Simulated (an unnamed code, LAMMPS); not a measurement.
# Molecular dynamics of a frame of liquid Li(F,Br) from 1000 K, run at 400 K (116 atoms), part 2 of 3

Aim: follow a frame of liquid Li(F,Br) from 1000 K, run at 400 K (116 atoms) for a short time with forces from DFT, then look at structure and electrons in the last frame.

unnamed code; Kohn-Sham DFT, PBE, PAW (set soft_2), plane waves.

The cell: 58 Li, 22 F and 36 Br. The starting topology of bonds comes from the classical model. The cell was made at 1000 K but the dynamics is set to 400 K: the trajectory isn't one at 1000 K. The ion parameters were fitted for water, not for melts. The Brillouin zone is sampled at Γ only, in a cell whose shortest periodic width is 14 Å.

So far. Step 3 (Single point at the start): The r.m.s. force component of 0.36 eV/Å sets the starting point.

**4. Dynamics started at 400 K**

A Langevin thermostat couples each atom to a heat bath, at the price of damped dynamics. The time step is 1.0 fs.

input.yaml

```yaml
crystal:
  lattice:
    - [13.99184, 0.0, 0.0]
    - [0.0, 13.99184, 0.0]
    - [0.0, 0.0, 13.99184]
  atoms:
    [... the 116 atom lines of step 3 ...]
kpoints:
  mp_grid: { grid: [1, 1, 1] }
hamiltonian:
  xc: pbe
scf:
  occupations: { method: fixed }
output:
  forces: true
md:
  timestep: 1.0
  n_steps: 204
  ensemble: nvt_langevin
  temperature: 400
  initial_velocities: maxwell_boltzmann
  seed: 8370
```

Started as:

```
$ dft run input.yaml --threads 4 --pin off --max-ram 8192MiB --backend cpu --events-out ev --progress --plain --runs-dir out
```

Numbers of over 12 decimals in the logs are rounded to 6 here.

The program printed:

```text
Warning: md: disabling space-group detection — thermal motion breaks the input geometry's symmetry, so no spatial operation reduces the k-mesh or symmetrises the density; time reversal is kept, so that k and −k are solved as one point where they differ and the mesh holds both, and exact exchange and, on two spinor components, a DFT+U term hold to it where the run has them: [...]
[...]
Crystal: 116 atoms, lattice volume = 2739.205 Å³
Basis set: ecut = 420 eV, 53643 PW (Γ), exchange–correlation on 192×192×192 points (8 copies of the dense FFT grid, shifted against one another)
Bands: 406, of which v1, the nominal top of the filled ones, is band 290 counted from 1 (289 counted from 0)
Symmetry: 1 space group operations
k-points: 1
[...]
SCF iter   1: F=—  HF=-130008.284028 eV  |F-HF|=—  |Δ(HF+E_count)|=         —  Δρ=1.04e-3  dr2=6.16e-2  ethr=1.77e-3  ⟨swp⟩=5.0  Hψ=1255  notcnv=0  defer=112
[...]
SCF iter  10: F=-130008.282958 eV  HF=-130008.282958 eV  |F-HF|=6.98e-9  |Δ(HF+E_count)|=   3.70e-9  Δρ=4.07e-7  dr2=5.21e-9  ethr=1.72e-11  ⟨swp⟩=4.0  Hψ=932  notcnv=0
SCF 1 converged in 10 iterations: F = -130008.282958 eV  dr2 = 5.21e-9
[...]
md step     0: t =     0.00 fs  T =   396.6 K  F+E_penalty+E_count = -130008.28295808 eV  E_kin = 5.945960 eV  (10 SCF iters)
[... from here on, the SCF cycles and remarks between the steps are left out ...]
md step     1: t =     1.00 fs  T =   400.7 K  F+E_penalty+E_count = -130008.26088996 eV  E_kin = 6.008418 eV  (8 SCF iters)
md step     2: t =     2.00 fs  T =   401.9 K  F+E_penalty+E_count = -130008.26855822 eV  E_kin = 6.025639 eV  (8 SCF iters)
md step     3: t =     3.00 fs  T =   405.5 K  F+E_penalty+E_count = -130008.30406799 eV  E_kin = 6.080221 eV  (7 SCF iters)
md step     4: t =     4.00 fs  T =   411.9 K  F+E_penalty+E_count = -130008.35770705 eV  E_kin = 6.175969 eV  (7 SCF iters)
md step     5: t =     5.00 fs  T =   413.9 K  F+E_penalty+E_count = -130008.42808793 eV  E_kin = 6.205601 eV  (5 SCF iters)
md step     6: t =     6.00 fs  T =   421.1 K  F+E_penalty+E_count = -130008.51674722 eV  E_kin = 6.314451 eV  (5 SCF iters)
md step     7: t =     7.00 fs  T =   430.4 K  F+E_penalty+E_count = -130008.62795452 eV  E_kin = 6.452807 eV  (5 SCF iters)
md step     8: t =     8.00 fs  T =   436.3 K  F+E_penalty+E_count = -130008.76318910 eV  E_kin = 6.542611 eV  (5 SCF iters)
md step     9: t =     9.00 fs  T =   436.2 K  F+E_penalty+E_count = -130008.91170569 eV  E_kin = 6.540847 eV  (5 SCF iters)
md step    10: t =    10.00 fs  T =   443.1 K  F+E_penalty+E_count = -130009.07337039 eV  E_kin = 6.644363 eV  (7 SCF iters)
md step    11: t =    11.00 fs  T =   454.2 K  F+E_penalty+E_count = -130009.25397987 eV  E_kin = 6.810596 eV  (5 SCF iters)
md step    12: t =    12.00 fs  T =   448.3 K  F+E_penalty+E_count = -130009.44407464 eV  E_kin = 6.722053 eV  (5 SCF iters)
md step    13: t =    13.00 fs  T =   466.1 K  F+E_penalty+E_count = -130009.63617797 eV  E_kin = 6.989094 eV  (5 SCF iters)
md step    14: t =    14.00 fs  T =   471.7 K  F+E_penalty+E_count = -130009.82680449 eV  E_kin = 7.073437 eV  (5 SCF iters)
md step    15: t =    15.00 fs  T =   488.8 K  F+E_penalty+E_count = -130010.01787241 eV  E_kin = 7.329555 eV  (5 SCF iters)
md step    16: t =    16.00 fs  T =   514.7 K  F+E_penalty+E_count = -130010.20875375 eV  E_kin = 7.717888 eV  (5 SCF iters)
md step    17: t =    17.00 fs  T =   530.4 K  F+E_penalty+E_count = -130010.39332555 eV  E_kin = 7.952171 eV  (5 SCF iters)
md step    18: t =    18.00 fs  T =   543.1 K  F+E_penalty+E_count = -130010.56239149 eV  E_kin = 8.143287 eV  (5 SCF iters)
md step    19: t =    19.00 fs  T =   548.1 K  F+E_penalty+E_count = -130010.70599033 eV  E_kin = 8.218248 eV  (5 SCF iters)
md step    20: t =    20.00 fs  T =   555.3 K  F+E_penalty+E_count = -130010.82586475 eV  E_kin = 8.327000 eV  (7 SCF iters)
md step    21: t =    21.00 fs  T =   566.2 K  F+E_penalty+E_count = -130010.92491055 eV  E_kin = 8.488965 eV  (5 SCF iters)
md step    22: t =    22.00 fs  T =   565.5 K  F+E_penalty+E_count = -130011.00413442 eV  E_kin = 8.478593 eV  (5 SCF iters)
md step    23: t =    23.00 fs  T =   562.4 K  F+E_penalty+E_count = -130011.06953347 eV  E_kin = 8.432037 eV  (5 SCF iters)
[...]
md step   197: t =   197.00 fs  T =   459.5 K  F+E_penalty+E_count = -130013.60470401 eV  E_kin = 6.889153 eV  (5 SCF iters)
md step   198: t =   198.00 fs  T =   462.4 K  F+E_penalty+E_count = -130013.55770843 eV  E_kin = 6.933152 eV  (5 SCF iters)
md step   199: t =   199.00 fs  T =   455.7 K  F+E_penalty+E_count = -130013.51784335 eV  E_kin = 6.832842 eV  (5 SCF iters)
md step   200: t =   200.00 fs  T =   451.6 K  F+E_penalty+E_count = -130013.48555950 eV  E_kin = 6.771758 eV  (7 SCF iters)
md step   201: t =   201.00 fs  T =   452.9 K  F+E_penalty+E_count = -130013.45768912 eV  E_kin = 6.791372 eV  (5 SCF iters)
md step   202: t =   202.00 fs  T =   445.9 K  F+E_penalty+E_count = -130013.43038191 eV  E_kin = 6.685737 eV  (5 SCF iters)
md step   203: t =   203.00 fs  T =   445.1 K  F+E_penalty+E_count = -130013.40760358 eV  E_kin = 6.674264 eV  (5 SCF iters)
md step   204: t =   204.00 fs  T =   441.7 K  F+E_penalty+E_count = -130013.39498653 eV  E_kin = 6.623058 eV  (7 SCF iters)
SCF converged after 7 iterations
Free energy (F): -130013.394987 eV
[...]
Internal energy: -130013.394987 eV  (E = F + TS)
E sigma→0 (E₀):  -130013.394987 eV
Fermi energy:    0.130490 eV
[...]
--- Forces (eV/Å), atoms counted from 1 ---
  atom   1  Li    -0.22558796     0.32314778    -0.49158124
  atom   2  Li     0.05966559     0.48038813     0.21491475
  atom   3  Li     0.05339881     0.03104753     0.31975236
  atom   4  Li    -0.43712465     0.06338810     0.21212420
  atom   5  Li    -0.14514021    -0.26948699     0.05804390
  atom   6  Li    -0.16835988    -0.28633936    -0.25544076
  atom   7  Li    -0.10743461    -0.30958779    -0.02138232
  atom   8  Li     0.32585838     0.02943537     0.64347851
  atom   9  Li    -0.18439262    -0.23856092    -0.54622247
  atom  10  Li     0.03902665     0.05771063     0.16561966
  atom  11  Li     0.28244826    -0.24927630     0.46176535
  atom  12  Li    -0.21417336     0.16860346     0.58815713
  atom  13  Li    -0.16587380    -0.39130544    -0.13045250
  atom  14  Li    -0.21161811    -0.19575846    -0.02078734
[...]
atom 115  Br     0.25733509     0.32966136    -0.10651652
  atom 116  Br    -0.02770979    -0.04905602    -0.11571231
  max |Σ_I F_I| component: 7.47e-5 eV/Å
--- MD trajectory: 204 steps, t = 0.0 → 204.0 fs ---
  final state: T = 441.7 K   F+E_penalty+E_count = -130013.39498653 eV   E_kin = 6.623058 eV
```

It took 27 min on 4 threads of Intel Xeon 6975P-C (Granite Rapids), shared host; peak memory 3.2 GiB.

The program notes that it switched symmetry off.

The trajectory, sampled:

| time (fs) | T (K) | potential (meV/atom) |
| --- | --- | --- |
| 0.0 | 397 | 0.0 |
| 14.0 | 472 | -13.3 |
| 27.0 | 557 | -25.8 |
| 41.0 | 614 | -28.5 |
| 54.0 | 621 | -35.2 |
| 68.0 | 506 | -31.6 |
| 82.0 | 525 | -33.3 |
| 95.0 | 536 | -44.4 |
| 109.0 | 487 | -38.6 |
| 122.0 | 464 | -41.5 |
| 136.0 | 501 | -45.1 |
| 150.0 | 504 | -46.4 |
| 163.0 | 543 | -48.5 |
| 177.0 | 517 | -49.1 |
| 190.0 | 518 | -49.0 |
| 204.0 | 442 | -44.1 |

Mean square displacement from the first frame to the last: Li 0.86 Å², F 0.31 Å², Br 0.22 Å².

The mean square displacement by time lag:

| time lag (fs) | Br (Å²) | F (Å²) | Li (Å²) |
| --- | --- | --- | --- |
| 1.0 | 1.5e-5 | 6.9e-5 | 2.0e-4 |
| 5.0 | 3.7e-4 | 0.00171 | 0.00486 |
| 9.0 | 0.00119 | 0.00543 | 0.0154 |
| 13.0 | 0.00246 | 0.0111 | 0.0313 |
| 22.0 | 0.00683 | 0.0296 | 0.0816 |
| 26.0 | 0.00939 | 0.0398 | 0.108 |
| 30.0 | 0.0123 | 0.0509 | 0.135 |
| 34.0 | 0.0155 | 0.0626 | 0.163 |
| 38.0 | 0.0191 | 0.0746 | 0.190 |
| 43.0 | 0.0239 | 0.0898 | 0.222 |
| 47.0 | 0.0280 | 0.102 | 0.246 |
| 55.0 | 0.0369 | 0.125 | 0.289 |
| 59.0 | 0.0417 | 0.136 | 0.308 |
| 64.0 | 0.0479 | 0.150 | 0.330 |
| 68.0 | 0.0531 | 0.160 | 0.347 |
| 72.0 | 0.0584 | 0.170 | 0.362 |
| 76.0 | 0.0638 | 0.179 | 0.376 |
| 80.0 | 0.0693 | 0.188 | 0.390 |
| 89.0 | 0.0821 | 0.206 | 0.420 |
| 93.0 | 0.0879 | 0.213 | 0.432 |
| 97.0 | 0.0938 | 0.220 | 0.443 |
| 102.0 | 0.101 | 0.227 | 0.456 |

Over the second half of 204 fs the temperature averages 502 K with swings of 26 K r.m.s. From first frame to last Li has the largest mean square displacement, 0.86 Å² at the end; the farthest move is 2.20 Å. The mean temperature of 502 K lies well off the 400 K of the input, so the thermostat hasn't yet brought the run to equilibrium. The count of bonds goes from 237 in the first frame to 223 in the last, by one set of cutoffs: 41 pairs passed out of them and 27 came within. The run spans 0.20 ps, too short for its means to be equilibrium values.

**5. Structure statistics late in the run**

The g(r) is a mean over the second half; what follows it is taken at the last frame.

Bonds before and after, by the cutoffs listed below:

| pair | bonds before | bonds after | mean before (Å) | mean after (Å) | spread before (Å) | spread after (Å) |
| --- | --- | --- | --- | --- | --- | --- |
| Li-Br | 158 | 147 | 2.754 | 2.740 | 0.237 | 0.264 |
| Li-F | 79 | 76 | 2.133 | 1.925 | 0.128 | 0.148 |

Density 2.24 g/cm³, 23.61 Å³ an atom.

Mean of 14 frames. g(r), total and by pair (bins of 0.2 Å):

| r (Å) | total | Li-Li | Li-Br | Li-F | Br-Br | Br-F | F-F |
| --- | --- | --- | --- | --- | --- | --- | --- |
| 1.60 | 0.18 | 0.00 | 0.00 | 0.96 | 0.00 | 0.00 | 0.00 |
| 1.80 | 1.65 | 0.00 | 0.00 | 8.67 | 0.00 | 0.00 | 0.00 |
| 2.00 | 1.12 | 0.00 | 0.00 | 5.92 | 0.00 | 0.00 | 0.00 |
| 2.20 | 0.42 | 0.02 | 0.23 | 1.81 | 0.00 | 0.00 | 0.00 |
| 2.40 | 0.86 | 0.13 | 2.30 | 0.58 | 0.00 | 0.00 | 0.00 |
| 2.60 | 1.14 | 0.42 | 3.12 | 0.32 | 0.00 | 0.00 | 0.00 |
| 2.80 | 1.14 | 1.18 | 2.40 | 0.26 | 0.00 | 0.02 | 1.31 |
| 3.00 | 1.03 | 1.64 | 1.40 | 0.18 | 0.00 | 0.36 | 3.01 |
| 3.20 | 1.04 | 1.65 | 0.99 | 0.32 | 0.00 | 1.74 | 1.60 |
| 3.40 | 1.15 | 1.73 | 0.81 | 0.34 | 0.19 | 2.73 | 1.59 |
| 3.60 | 1.00 | 1.12 | 0.74 | 0.47 | 0.35 | 2.67 | 1.58 |
| 3.80 | 0.94 | 1.10 | 0.51 | 0.52 | 1.00 | 2.32 | 1.08 |
| 4.00 | 1.06 | 0.78 | 0.56 | 0.72 | 2.63 | 2.27 | 0.78 |
| 4.20 | 0.96 | 0.83 | 0.70 | 0.85 | 2.67 | 0.98 | 0.15 |
| 4.40 | 1.00 | 0.85 | 0.81 | 0.97 | 2.25 | 1.12 | 0.31 |
| 4.60 | 1.02 | 0.91 | 0.91 | 1.32 | 1.42 | 0.84 | 0.55 |
| 4.80 | 0.99 | 0.91 | 1.06 | 1.31 | 1.00 | 0.56 | 0.51 |
| 5.00 | 1.03 | 1.00 | 1.16 | 1.29 | 0.99 | 0.51 | 0.54 |
| 5.20 | 1.00 | 0.96 | 1.21 | 1.22 | 0.49 | 0.56 | 1.04 |
| 5.40 | 0.91 | 0.88 | 1.13 | 0.98 | 0.64 | 0.44 | 1.02 |
| 5.60 | 1.00 | 1.04 | 1.11 | 1.15 | 0.71 | 0.56 | 1.05 |
| 5.80 | 0.95 | 0.98 | 1.00 | 1.19 | 0.48 | 0.64 | 1.21 |
| 6.00 | 1.04 | 1.06 | 1.10 | 1.15 | 0.75 | 0.83 | 1.29 |
| 6.20 | 1.01 | 1.03 | 1.09 | 0.93 | 0.90 | 0.78 | 1.65 |
| 6.40 | 0.99 | 1.10 | 0.95 | 0.85 | 0.86 | 0.99 | 1.45 |
| 6.60 | 0.99 | 1.01 | 0.91 | 0.83 | 1.18 | 1.17 | 1.11 |
| 6.80 | 0.99 | 1.01 | 0.91 | 0.87 | 0.90 | 1.40 | 1.19 |

Bonds by pair of elements; cutoffs follow the first minimum of g(r), held within bounds set by covalent radii, and pairs that aren't listed don't count as bonded:

| pair A-B | cutoff (Å) | bonds | mean length (Å) | spread (Å) | shortest (Å) | B about A | A about B |
| --- | --- | --- | --- | --- | --- | --- | --- |
| Li-Br | 3.3 | 147 | 2.74 | 0.264 | 2.25 | 2.53 | 4.08 |
| Li-F | 2.46 | 76 | 1.93 | 0.148 | 1.62 | 1.31 | 3.46 |

How many atoms have how many bonded neighbours:

| element | mean | 3 | 4 | 5 |
| --- | --- | --- | --- | --- |
| Br | 4.08 | 8 | 17 | 11 |
| F | 3.46 | 12 | 10 | 0 |
| Li | 3.85 | 16 | 35 | 7 |

Bond angles, per cent of each kind in bins of 5°:

| angle (°) | Li-Br-Li | Br-Li-F | Br-Li-Br | Li-F-Li | F-Li-F |
| --- | --- | --- | --- | --- | --- |
| 50–55 | 1.7 | 0.0 | 0.0 | 0.0 | 0.0 |
| 55–60 | 2.5 | 0.0 | 0.0 | 0.0 | 0.0 |
| 60–65 | 5.9 | 0.0 | 0.0 | 0.0 | 0.0 |
| 65–70 | 6.4 | 0.6 | 0.0 | 0.0 | 0.0 |
| 70–75 | 5.9 | 2.3 | 0.8 | 1.0 | 0.0 |
| 75–80 | 5.5 | 5.8 | 3.1 | 1.0 | 0.0 |
| 80–85 | 7.6 | 7.0 | 6.2 | 5.2 | 0.0 |
| 85–90 | 3.8 | 9.9 | 7.7 | 4.2 | 3.9 |
| 90–95 | 4.7 | 7.6 | 8.5 | 9.4 | 7.7 |
| 95–100 | 5.9 | 11.6 | 13.1 | 9.4 | 15.4 |
| 100–105 | 5.9 | 14.0 | 10.0 | 14.6 | 7.7 |
| 105–110 | 3.8 | 7.0 | 6.2 | 6.2 | 0.0 |
| 110–115 | 2.1 | 5.8 | 8.5 | 9.4 | 3.9 |
| 115–120 | 4.7 | 5.8 | 7.7 | 9.4 | 11.5 |
| 120–125 | 4.2 | 5.8 | 7.7 | 10.4 | 3.9 |
| 125–130 | 3.8 | 5.8 | 6.2 | 4.2 | 3.9 |
| 130–135 | 5.5 | 1.7 | 2.3 | 4.2 | 3.9 |
| 135–140 | 3.4 | 1.7 | 2.3 | 3.1 | 11.5 |
| 140–145 | 2.5 | 3.5 | 2.3 | 3.1 | 11.5 |
| 145–150 | 3.0 | 1.2 | 0.0 | 2.1 | 3.9 |
| 150–155 | 4.2 | 1.2 | 0.8 | 1.0 | 3.9 |
| 155–160 | 1.7 | 0.0 | 0.8 | 2.1 | 3.9 |
| 160–165 | 1.7 | 0.6 | 1.5 | 0.0 | 3.9 |
| 165–170 | 1.3 | 0.0 | 1.5 | 0.0 | 0.0 |
| 170–175 | 2.1 | 1.2 | 3.1 | 0.0 | 0.0 |

Bond angles (no mean is given where the spread exceeds 20°):

| angle | count | mean (°) | spread (°) |
| --- | --- | --- | --- |
| Li-Br-Li | 236 | - | - |
| Br-Li-F | 172 | - | - |
| Br-Li-Br | 130 | - | - |
| Li-F-Li | 96 | 111 | 18.4 |
| F-Li-F | 26 | - | - |

Bond length by coordination (bonds to H left out):

| element | coordination | atoms | mean bond length (Å) |
| --- | --- | --- | --- |
| Br | 3 | 8 | 2.66 |
| Br | 4 | 17 | 2.73 |
| Br | 5 | 11 | 2.78 |
| F | 3 | 12 | 1.88 |
| F | 4 | 10 | 1.97 |
| Li | 3 | 16 | 2.36 |
| Li | 4 | 35 | 2.47 |
| Li | 5 | 7 | 2.56 |

For some of the pairs, g(r) has its first main peak near 2.6 Å (Li-Br), 1.8 Å (Li-F), 4.3 Å (Br-Br) and 2.9 Å (F-F). By these cutoffs 47 % of Br atoms have 4, 55 % of F atoms have 3 and 60 % of Li atoms have 4 bonded neighbours.

(Continued in part 3 of 3.)

[Logs are printed without paths, hosts, clocks, repeated set-up lines and the standing remarks that a program may print on its own settings, such as how far it seeks lower states.]

[Hosts, paths, dates, database ids (printed as entryN), source tags and the programs' standing remarks are cut or masked in the printed files.]
